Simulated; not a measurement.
# Is the response still linear at 0.25 V/Å? 1T-FeBrI bilayer, like faces together

The dipole of a slab grows in proportion to a weak field along its normal. Does the weak-field slope carry to a strong field?

**Method.** Plane waves with PAW datasets (the program's set soft_2), PBE-D3(BJ); atoms held at their relaxed places, 18 Å of vacuum, dipole correction, cell area 12.71 Å², spin-polarised, 18×18 k-points, smearing 0.02585 eV. Without field the slab has no gap over 0.05 eV.

```
  run  field (V/Å)  dipole (e·Å)
run 1        −0.03      −0.02417
run 2         0.00       0.00016
run 3         0.03       0.02451
run 4         0.25             ?
```

Q: Estimate the withheld value from the rows shown.

A least-squares line through the 3 rows shown has slope 0.811333 and intercept 0.000167; no row lies more than 0.00001 e·Å off it. A perfect conductor with that slope would be 180.95 × 0.81133 / 12.71 = 11.55 Å thick. At 0.25 it gives 0.811333 × 0.25 + 0.000167 = 0.20300 e·Å, beyond the rows fitted. Rounding and scatter of the rows alone allow about ±0.00006 e·Å there.

The run itself gives 0.20296 e·Å: a miss of −0.00004 e·Å. That is under 1 % of the induced dipole, so the response is still linear.

Caveats: Ions are held, so this is the electronic response. Of the series that stay linear within 1 %, this collection keeps about one in seven, and it keeps all that bend. With a small gap or none the response hangs on mesh and smearing, which were not varied here. Spin-orbit coupling is left out, which changes the bands of elements this heavy.

Measured cost of this study's runs, whether or not they are used above (PBE-D3(BJ), spin-polarised, FeIBr, 6 atoms, cutoff 420 eV), all on 4 threads of Intel Xeon Platinum 8488C (Sapphire Rapids), shared host:

| run | k-mesh | runs | wall time |
| --- | --- | --- | --- |
| cell relaxation | 12×12×1 | 1 | 5.9 min |
| SCF, bands and DOS | 18×18×1 | 2 | 66 to 67 s each |
| SCF and bands | 18×18×1 | 4 | 54 to 57 s each |

[Logs are printed without paths, hosts, clocks, repeated set-up lines and the standing remarks that a program may print on its own settings, such as how far it seeks lower states.]
